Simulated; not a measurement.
# I on Ag(111): change of the work function, part 2 of 3

How does I on the fcc site change the work function of Ag(111) as the layer fills?

Plane-wave DFT, PBE, built-in PAW.

So far, work function, upper face (eV): step 2 (the clean slab) 4.47.

### Step 3. The covered slab, k-mesh 6×6×1, coverage 0.25 ML

System of this step: Ag16I (I/Ag(111)). The cell holds 17 atoms: 16 Ag and 1 I. Its edges and angles: a = 5.784 Å, b = 5.784 Å, c = 27.563 Å, α = 90.0°, β = 90.0°, γ = 60.0°. Vacuum lies along c.

The clean slab as it ended is repeated in the plane and the adsorbate is set on one face; the cell's size fixes the coverage, and the k-mesh shrinks with it to keep the sampling density about even. Adsorbate and upper layers relax, since the dipole depends on the height.

The input, input.yaml:

```yaml
crystal:
  lattice:
    - [5.7841334702, 1.0e-10, 0.0]
    - [2.892066735, 5.0092065241, 0.0]
    - [0.0, 0.0, 27.5630693214]
  atoms:
    - { symbol: Ag, position: [0.0, 0.0, 0.3265238677] }
    - { symbol: Ag, position: [0.1666666667, 0.1666666667, 0.4121951176] }
    - { symbol: Ag, position: [0.3333333333, 0.3333333333, 0.4988574686] }
    - { symbol: Ag, position: [0.0, 0.0, 0.5863367755] }
    - { symbol: Ag, position: [0.0, 0.5, 0.3265238677] }
    - { symbol: Ag, position: [0.1666666667, 0.6666666667, 0.4121951176] }
    - { symbol: Ag, position: [0.3333333333, 0.8333333333, 0.4988574686] }
    - { symbol: Ag, position: [0.0, 0.5, 0.5863367755] }
    - { symbol: Ag, position: [0.5, 0.0, 0.3265238677] }
    - { symbol: Ag, position: [0.6666666667, 0.1666666667, 0.4121951176] }
    - { symbol: Ag, position: [0.8333333333, 0.3333333333, 0.4988574686] }
    - { symbol: Ag, position: [0.5, 0.0, 0.5863367755] }
    - { symbol: Ag, position: [0.5, 0.5, 0.3265238677] }
    - { symbol: Ag, position: [0.6666666667, 0.6666666667, 0.4121951176] }
    - { symbol: Ag, position: [0.8333333333, 0.8333333333, 0.4988574686] }
    - { symbol: Ag, position: [0.5, 0.5, 0.5863367755] }
    - { symbol: I, position: [0.1666666667, 0.1666666667, 0.6734761323] }
kpoints:
  mp_grid: { grid: [6, 6, 1] }
hamiltonian:
  xc: pbe
scf:
  occupations: { method: fermi_dirac, width: 0.1 }
  convergence: { dr2_threshold: 1.0e-08 }
efield:
  axis: 3
  dipole_correction: true
  ramp_position: 0.97
  ramp_width: 0.06
relax:
  f_tol: 0.02
  max_steps: 60
  constraints: [{ sites: [0, 1, 4, 5, 8, 9, 12, 13] }]
output:
  dos: { projected: true, e_range: [-8, 4] }
  write_potential: true
  write_density: true
  volumetric_format: npy
  elf: true
```

On the command line:

```console
$ dft run input.yaml --threads 4 --pin off --max-ram 6144MiB --backend cpu --events-out ev --progress --plain --runs-dir out
```

Numbers of over 12 decimals in the logs are rounded to 6 here.

Output:

```text
[...]
Crystal: 17 atoms, lattice volume = 798.610 Å³
Basis set: ecut = 420 eV, 15633 PW (Γ), exchange–correlation on 80×80×384 points (8 copies of the dense FFT grid, shifted against one another)
Bands: 193, of which v1, the nominal top of the filled ones, is band 161 counted from 1 (160 counted from 0)
Symmetry: 6 space group operations
[...]
k-points: 7 of 36 (time reversal used)
[...]
SCF iter   1: F=—  HF=-128960.138493 eV  |F-HF|=—  |Δ(HF+E_count)|=         —  Δρ=1.57e-3  dr2=2.64e-1  ethr=1.77e-3  p=-0.108 e·Å  D=-2.45e-2 V/Å  ΔV_dip=0.67 eV  dr2_dipole=8.48e-2  V_vac-E_F(+/−)=5.05/4.38 eV  ⟨swp⟩=6.6  Hψ=5339  notcnv=0  defer=105
[...]
SCF iter   9: F=-128960.145686 eV  HF=-128960.145686 eV  |F-HF|=5.27e-9  |Δ(HF+E_count)|=   1.95e-8  Δρ=4.00e-7  dr2=1.68e-9  ethr=3.12e-12  p=-0.081 e·Å  D=-1.84e-2 V/Å  ΔV_dip=0.51 eV  dr2_dipole=1.50e-10  V_vac-E_F(+/−)=4.99/4.48 eV  ⟨swp⟩=16.4  Hψ=10392  notcnv=0
SCF 1 converged in 9 iterations: F = -128960.145686 eV  dr2 = 1.68e-9
[...]
relax step   1: F+E_penalty+E_count = -128960.14568626 eV  Δ(F+E_penalty+E_count) = +0.000e0 eV  max|allowed force component| = 2.705e-1 eV/Å  Δτ_max = 0.0000 Å  (9 SCF iters, accepted)
[...]
SCF iter   8: F=-128960.162487 eV  HF=-128960.162487 eV  |F-HF|=1.01e-8  |Δ(HF+E_count)|=   4.52e-8  Δρ=5.92e-7  dr2=2.46e-9  ethr=3.12e-12  p=-0.082 e·Å  D=-1.86e-2 V/Å  ΔV_dip=0.51 eV  dr2_dipole=2.14e-11  V_vac-E_F(+/−)=4.99/4.48 eV  ⟨swp⟩=13.4  Hψ=9261  notcnv=0
SCF 2 converged in 8 iterations: F = -128960.162487 eV  dr2 = 2.46e-9
relax step   2: F+E_penalty+E_count = -128960.16248720 eV  Δ(F+E_penalty+E_count) = -1.680e-2 eV  max|allowed force component| = 1.435e-1 eV/Å  Δτ_max = 0.0856 Å  (8 SCF iters, accepted)
SCF iter   1: F=—  HF=-128960.167470 eV  |F-HF|=—  |Δ(HF+E_count)|=         —  Δρ=2.82e-4  dr2=5.77e-4  ethr=2.63e-6  p=-0.082 e·Å  D=-1.86e-2 V/Å  ΔV_dip=0.51 eV  dr2_dipole=9.98e-5  V_vac-E_F(+/−)=5.00/4.48 eV  ⟨swp⟩=3.0  Hψ=3056  notcnv=0  defer=126
[...]
SCF iter   7: F=-128960.168078 eV  HF=-128960.168078 eV  |F-HF|=9.18e-9  |Δ(HF+E_count)|=   3.06e-8  Δρ=4.98e-7  dr2=1.41e-9  ethr=3.12e-12  p=-0.080 e·Å  D=-1.82e-2 V/Å  ΔV_dip=0.50 eV  dr2_dipole=1.45e-11  V_vac-E_F(+/−)=4.98/4.48 eV  ⟨swp⟩=12.4  Hψ=8665  notcnv=0
SCF 3 converged in 7 iterations: F = -128960.168078 eV  dr2 = 1.41e-9
relax step   3: F+E_penalty+E_count = -128960.16807781 eV  Δ(F+E_penalty+E_count) = -5.591e-3 eV  max|allowed force component| = 2.587e-2 eV/Å  Δτ_max = 0.0153 Å  (7 SCF iters, accepted)
SCF iter   1: F=—  HF=-128960.167539 eV  |F-HF|=—  |Δ(HF+E_count)|=         —  Δρ=5.43e-5  dr2=1.51e-4  ethr=3.47e-8  p=-0.080 e·Å  D=-1.82e-2 V/Å  ΔV_dip=0.50 eV  dr2_dipole=7.29e-5  V_vac-E_F(+/−)=4.98/4.48 eV  ⟨swp⟩=3.0  Hψ=3042  notcnv=0  defer=16
[...]
SCF iter   5: F=-128960.168170 eV  HF=-128960.168170 eV  |F-HF|=8.19e-9  |Δ(HF+E_count)|=   1.38e-9  Δρ=8.29e-7  dr2=5.18e-9  ethr=3.12e-12  p=-0.079 e·Å  D=-1.79e-2 V/Å  ΔV_dip=0.49 eV  dr2_dipole=3.69e-10  V_vac-E_F(+/−)=4.97/4.48 eV  ⟨swp⟩=12.0  Hψ=9210  notcnv=0
SCF 4 converged in 5 iterations: F = -128960.168170 eV  dr2 = 5.18e-9
relax step   4: F+E_penalty+E_count = -128960.16817026 eV  Δ(F+E_penalty+E_count) = -9.245e-5 eV  max|allowed force component| = 2.926e-3 eV/Å  Δτ_max = 0.0031 Å  (5 SCF iters, accepted)
NSCF: frozen V_eff on 7 k-points
[...]
WARN: The output density's exchange-correlation potential varies sharply where the density is thin. Do not read a vacuum level from v_tot or v_xc, or from such a field of the output density. On a cell that repeats whose density bears no net charge and no dipole along the vacuum's axis use v_es (v_loc + v_h of the components); under efield.dipole_correction with no amplitude use v_es + v_field, which holds any externa [...]
SCF converged after 5 iterations
Free energy (F): -128960.168170 eV
[...]
Internal energy: -128960.012135 eV  (E = F + TS)
E sigma→0 (E₀):  -128960.090153 eV
Entropy (-TS):   -0.156035 eV (-9.179 meV/atom)
Fermi energy:    3.387649 eV
Dipole field:    D = -0.017863 V/Å  (p = -0.078837 e·Å, saw-weighted, corrected)
Work function:   Φ+ = 4.9746 eV   Φ− = 4.4822 eV
[...]
--- Forces (eV/Å), atoms counted from 1 ---
  atom   1  Ag    -0.00149653    -0.00086402    -0.16170061
  atom   2  Ag    -0.00000000    -0.00000000     0.12851266
  atom   3  Ag     0.00015874     0.00009165    -0.00037110
  atom   4  Ag    -0.00038089    -0.00021990     0.00140906
  atom   5  Ag    -0.00000000     0.00172805    -0.16170061
  atom   6  Ag    -0.04012754     0.02316765     0.16796697
  atom   7  Ag     0.00000000    -0.00018330    -0.00037110
  atom   8  Ag    -0.00000000     0.00043981     0.00140906
  atom   9  Ag     0.00149653    -0.00086402    -0.16170061
  atom  10  Ag     0.00000000    -0.04633529     0.16796697
  atom  11  Ag    -0.00015874     0.00009165    -0.00037110
  atom  12  Ag     0.00038089    -0.00021990     0.00140906
  atom  13  Ag     0.00000000     0.00000000    -0.14654578
  atom  14  Ag     0.04012754     0.02316765     0.16796697
  atom  15  Ag     0.00000000     0.00000000     0.00062468
  atom  16  Ag    -0.00000000     0.00000000    -0.00158031
  atom  17  I      0.00000000    -0.00000000    -0.00292589
  max |Σ_I F_I| component: 1.65e-6 eV/Å
--- Band table (eV; the first three rows and the last of 7) ---
  k-point 0: bands = [... 157 lower, 3.5471, 3.5699, 3.5699, 4.0144, 4.3139, 4.3139, 4.4853, 4.8145, ... 28 higher]
  k-point 1: bands = [... 157 lower, 2.8769, 3.1611, 3.3535, 3.4118, 4.0113, 4.0319, 4.3417, 4.7067, ... 28 higher]
  k-point 2: bands = [... 157 lower, 2.0207, 3.1254, 3.1682, 3.3286, 3.7076, 3.9324, 4.1644, 5.1478, ... 28 higher]
  k-point 6: bands = [... 157 lower, 1.4985, 1.7207, 2.8037, 2.8177, 3.3241, 4.8994, 4.9548, 5.4575, ... 28 higher]
--- Relaxed structure (4 steps of the walk, 4 accepted, 0 SCFs on fresh bases) ---
  F+E_penalty+E_count = -128960.16817026 eV   max|allowed force component| = 2.926e-3 eV/Å
  atoms:
    - { symbol: Ag, position: [-1.795949010449182e-17, -1.7959490104491815e-17, 0.3265238677] }
    - { symbol: Ag, position: [0.166667, 0.166667, 0.4121951176] }
    - { symbol: Ag, position: [0.332498, 0.332498, 0.498681] }
    - { symbol: Ag, position: [-0.00176875, -0.00176875, 0.587238] }
    - { symbol: Ag, position: [2.7755575615628914e-17, 0.500000, 0.3265238677] }
    - { symbol: Ag, position: [0.166667, 0.666667, 0.4121951176] }
    - { symbol: Ag, position: [0.332498, 0.835004, 0.498681] }
    - { symbol: Ag, position: [-0.00176875, 0.503538, 0.587238] }
    - { symbol: Ag, position: [0.5, -1.7959490104895715e-17, 0.3265238677] }
    - { symbol: Ag, position: [0.666667, 0.166667, 0.4121951176] }
    - { symbol: Ag, position: [0.835004, 0.332498, 0.498681] }
    - { symbol: Ag, position: [0.503538, -0.00176875, 0.587238] }
    - { symbol: Ag, position: [0.5, 0.500000, 0.3265238677] }
    - { symbol: Ag, position: [0.666667, 0.666667, 0.4121951176] }
    - { symbol: Ag, position: [0.833333, 0.833333, 0.501366] }
    - { symbol: Ag, position: [0.5, 0.500000, 0.583352] }
    - { symbol: I, position: [0.166667, 0.166667, 0.673552] }
```

The job ended after 51 s (4 threads of Intel Xeon 6975P-C (Granite Rapids), shared host; peak memory 3.6 GiB; 3.3 min of CPU time).

The steps of the relaxation:

```csv
step,energy less that of the first step (eV),largest force component (eV/Å)
1,0.0000,0.2705
2,-0.0168,0.1435
3,-0.0224,0.0259
4,-0.0225,0.0029
```

The run keeps the 6 symmetry operations that it works with, so distortions that break them were not tested.

The atoms that moved most (Å):

```csv
atom,dx,dy,dz,length
Ag16,0.000,0.000,-0.082,0.082
Ag15,0.000,0.000,0.069,0.069
Ag4,-0.015,-0.009,0.025,0.031
Ag12,0.015,-0.009,0.025,0.031
Ag8,0.000,0.018,0.025,0.031
Ag7,0.000,0.008,-0.005,0.010
Ag11,0.007,-0.004,-0.005,0.010
Ag3,-0.007,-0.004,-0.005,0.010
```

Final coordinates:

```cif
data_structure
_symmetry_space_group_name_H-M 'P 1'
_symmetry_Int_Tables_number 1
_cell_length_a 5.7841
_cell_length_b 5.7841
_cell_length_c 27.5631
_cell_angle_alpha 90.000
_cell_angle_beta 90.000
_cell_angle_gamma 60.000
_cell_volume 798.61
loop_
_atom_site_label
_atom_site_type_symbol
_atom_site_fract_x
_atom_site_fract_y
_atom_site_fract_z
_atom_site_occupancy
Ag1 Ag 0.00000 0.00000 0.32652 1
Ag2 Ag 0.16667 0.16667 0.41220 1
Ag3 Ag 0.33250 0.33250 0.49868 1
Ag4 Ag 0.99823 0.99823 0.58724 1
Ag5 Ag 0.00000 0.50000 0.32652 1
Ag6 Ag 0.16667 0.66667 0.41220 1
Ag7 Ag 0.33250 0.83500 0.49868 1
Ag8 Ag 0.99823 0.50354 0.58724 1
Ag9 Ag 0.50000 0.00000 0.32652 1
Ag10 Ag 0.66667 0.16667 0.41220 1
Ag11 Ag 0.83500 0.33250 0.49868 1
Ag12 Ag 0.50354 0.99823 0.58724 1
Ag13 Ag 0.50000 0.50000 0.32652 1
Ag14 Ag 0.66667 0.66667 0.41220 1
Ag15 Ag 0.83333 0.83333 0.50137 1
Ag16 Ag 0.50000 0.50000 0.58335 1
I17 I 0.16667 0.16667 0.67355 1
```

This step gave:

```yaml
energy_at_zero_smearing: -128960.0902 eV
work_function_upper_face: 4.975 eV
work_function_lower_face: 4.482 eV
dipole_along_the_normal: -0.07884 e·Å
step_between_the_vacuum_levels: 0.4924 eV
```

Running mean over 2.361 Å of the planar mean; the ramp of the sawtooth is left out. Electron's electrostatic potential energy less the Fermi level against z:

```csv
z (Å),electron's electrostatic potential energy less the Fermi level (eV)
3.5,4.48
4.0,4.48
4.5,4.48
5.0,4.48
5.5,4.46
6.0,4.41
6.5,4.23
7.0,3.52
7.5,1.24
8.0,-2.20
8.5,-4.88
9.0,-5.79
9.5,-5.94
10.0,-5.98
10.5,-6.00
11.0,-6.02
11.5,-5.98
12.0,-5.82
12.5,-5.70
13.0,-5.76
13.5,-5.91
14.0,-5.92
14.5,-5.80
15.0,-5.74
15.5,-5.83
16.0,-5.94
16.5,-5.64
17.0,-4.03
17.5,-1.15
18.0,1.13
18.5,1.99
19.0,2.53
19.5,3.25
20.0,3.92
20.5,4.56
21.0,4.88
21.5,4.95
22.0,4.97
22.5,4.97
23.0,4.97
23.5,4.97
24.0,4.97
```

The density of states has structure finer than the step of the table below, so its rows give means over 0.5 eV, whole bins alone (the curve runs from -8 to 1.98 eV). Peaks (eV: height): -5.65: 71.5, -4.54: 120, -4.30: 70.7, -3.97: 90.3, -3.88: 80.3, -3.04: 75.8, -2.95: 77.6.

Table of density of states by energy, zero at the Fermi level; means over each step:

```csv
energy (eV),density of states (states/eV a cell)
-7.5,0.0226
-7.0,1.13
-6.5,2.00
-6.0,25.7
-5.5,47.5
-5.0,33.3
-4.5,60.2
-4.0,54.4
-3.5,53.9
-3.0,49.3
-2.5,6.56
-2.0,8.56
-1.5,3.92
-1.0,3.88
-0.5,5.15
0.0,4.21
0.5,5.09
1.0,4.43
1.5,4.75
```

Projected DOS per atom over height of the atomic layer and energy from the Fermi level. Layers: Ag4 Ag4 Ag4 Ag4 I from below.

Ten even steps from '0' (0.00 states/eV) to '9' (3.90 states/eV), each cell a mean:
```
00000
00000
00000
00000
00000
00001
00001
00001
00019
00015
44431
98871
96791
96691
89991
55661
68770
26630
00000
00000
00000
00000
```
Columns: height of the atomic layer (Å) from 9 to 18.6; rows upwards: energy from the Fermi level (eV) from -7.96 to 1.95.

Valence density in the ca plane at fractional y = 0.167, with atoms of Ag and I within 0.2 Å of it. It is the smooth field of the valence electrons, not physical close to the nuclei.

Ten steps, logarithmic in the rise over the least value, from '0' (0 e/Å³) to '9' (18 e/Å³), each cell a mean:
```
42111121112344211244321112210000000000000000
42111121112344211244321000000000000000000000
22113443211232211223210000000000000000000000
11125886311111111111110000000000000000000000
11137998521111100111100000000000000000000000
11136997421111111111100000000000000000000000
21124665211222111122210000000000000000000000
32112332112343211234310000000000000000000000
42111111112344211244321111110000000000000000
32112332112343211233311223321000000000000000
21124665211222111122112346532100000000000000
11136997421111100111112479853100000000000000
11137998521111100111112489963100000000000000
11125886311111111111112368742100000000000000
32113443211232211123211234331000000000000000
```
Columns run along c (16.0 Å, from fractional 0.34 to 0.92 of the cell), rows up along a (5.8 Å). Atoms in or near the plane, at fractional coordinates: Ag at (0.41, 0.17), Ag at (0.41, 0.67), I at (0.67, 0.17).

ELF in the ca plane at fractional y = 0.167, with atoms of Ag and I within 0.2 Å of it. It is the smooth field of the valence electrons, not physical close to the nuclei.

Values, 8 rows by 16 columns, each cell a mean:
```
0.25 0.16 0.17 0.18 0.33 0.19 0.25 0.26 0.35 0.70 0.56 0.14 0.01 0.00 0.00 0.00
0.19 0.26 0.39 0.18 0.22 0.17 0.19 0.20 0.11 0.21 0.15 0.03 0.00 0.00 0.00 0.00
0.19 0.42 0.68 0.22 0.18 0.16 0.18 0.17 0.06 0.01 0.00 0.00 0.00 0.00 0.00 0.00
0.19 0.27 0.41 0.18 0.20 0.17 0.19 0.20 0.10 0.18 0.13 0.02 0.00 0.00 0.00 0.00
0.25 0.16 0.17 0.18 0.33 0.19 0.25 0.26 0.33 0.69 0.54 0.13 0.01 0.00 0.00 0.00
0.19 0.26 0.39 0.18 0.22 0.17 0.18 0.19 0.54 0.58 0.71 0.27 0.02 0.00 0.00 0.00
0.19 0.42 0.68 0.22 0.19 0.16 0.15 0.21 0.49 0.31 0.69 0.32 0.02 0.00 0.00 0.00
0.19 0.27 0.41 0.18 0.21 0.17 0.18 0.19 0.54 0.55 0.71 0.27 0.02 0.00 0.00 0.00
```
Columns run along c (16.0 Å, from fractional 0.34 to 0.92 of the cell), rows up along a (5.8 Å). Atoms in or near the plane, at fractional coordinates: Ag at (0.41, 0.17), Ag at (0.41, 0.67), I at (0.67, 0.17).

Electrostatic potential energy in the ca plane at fractional y = 0.167, with atoms of Ag and I within 0.2 Å of it. With pseudopotentials it is smooth inside the atoms' cores, unlike the true potential.

Ten even steps from '0' (-26 eV) to '9' (8 eV), each cell a mean:
```
46898888987534788743578887889999999999999999
47898888987534788743579999999999999999999999
68886435888766888866789999999999999999999999
88862001588888999988899999999999999999999999
99850000389999999998999999999999999999999999
89861000489988999988899999999999999999999999
78874113688877899877889999999999999999999999
57888667888645788754689999999999999999999999
36898888987423688743578998899999999999999999
57888667888645788754688865578999999999999999
78874113688877899877888534337999999999999999
89861000489888999988887359835899999999999999
99850000389999999998986379944899999999999999
88862001588888999888887337535899999999999999
68886435888766888866788743358999999999999999
```
Columns run along c (16.0 Å, from fractional 0.34 to 0.92 of the cell; values clipped at the 3rd and 97th percentile), rows up along a (5.8 Å). Atoms in or near the plane, at fractional coordinates: Ag at (0.41, 0.17), Ag at (0.41, 0.67), I at (0.67, 0.17).

The relaxation took 4 steps and lowered the energy by 0.022 eV; the largest force on the free atoms ends at 0.0029 eV/Å.

By hand: a sheet of dipoles makes a step −p/(ε₀A) in the electron's potential. With e/ε₀ = 180.95 V·Å, p = -0.07884 e·Å and A = 28.97 Å², that is −180.95 × (-0.07884) / 28.97 = +0.492 eV, and the two vacuum levels of the run differ by +0.492 eV.

The covered face has 4.97 eV, +0.51 eV against the clean one; the bare back face has moved by +0.03 eV, a measure of how thin the slab is.

(Continued in part 3 of 3.)

[Logs are printed without paths, hosts, clocks, repeated set-up lines and the standing remarks that a program may print on its own settings, such as how far it seeks lower states.]

[Hosts, paths, dates, database ids (printed as entryN), source tags and the programs' standing remarks are cut or masked in the printed files.]

[Maps of the electrostatic potential energy from the program leave out the sawtooth potential of an applied field or a dipole correction, so their vacuum need not be flat; planar profiles and work functions include it.]

[The density of states shown here was stored with 400 of the rows of the run's finer table, so its peaks can read low, often by over a quarter, or be missed, and its means over a window can be off by a tenth or more.]
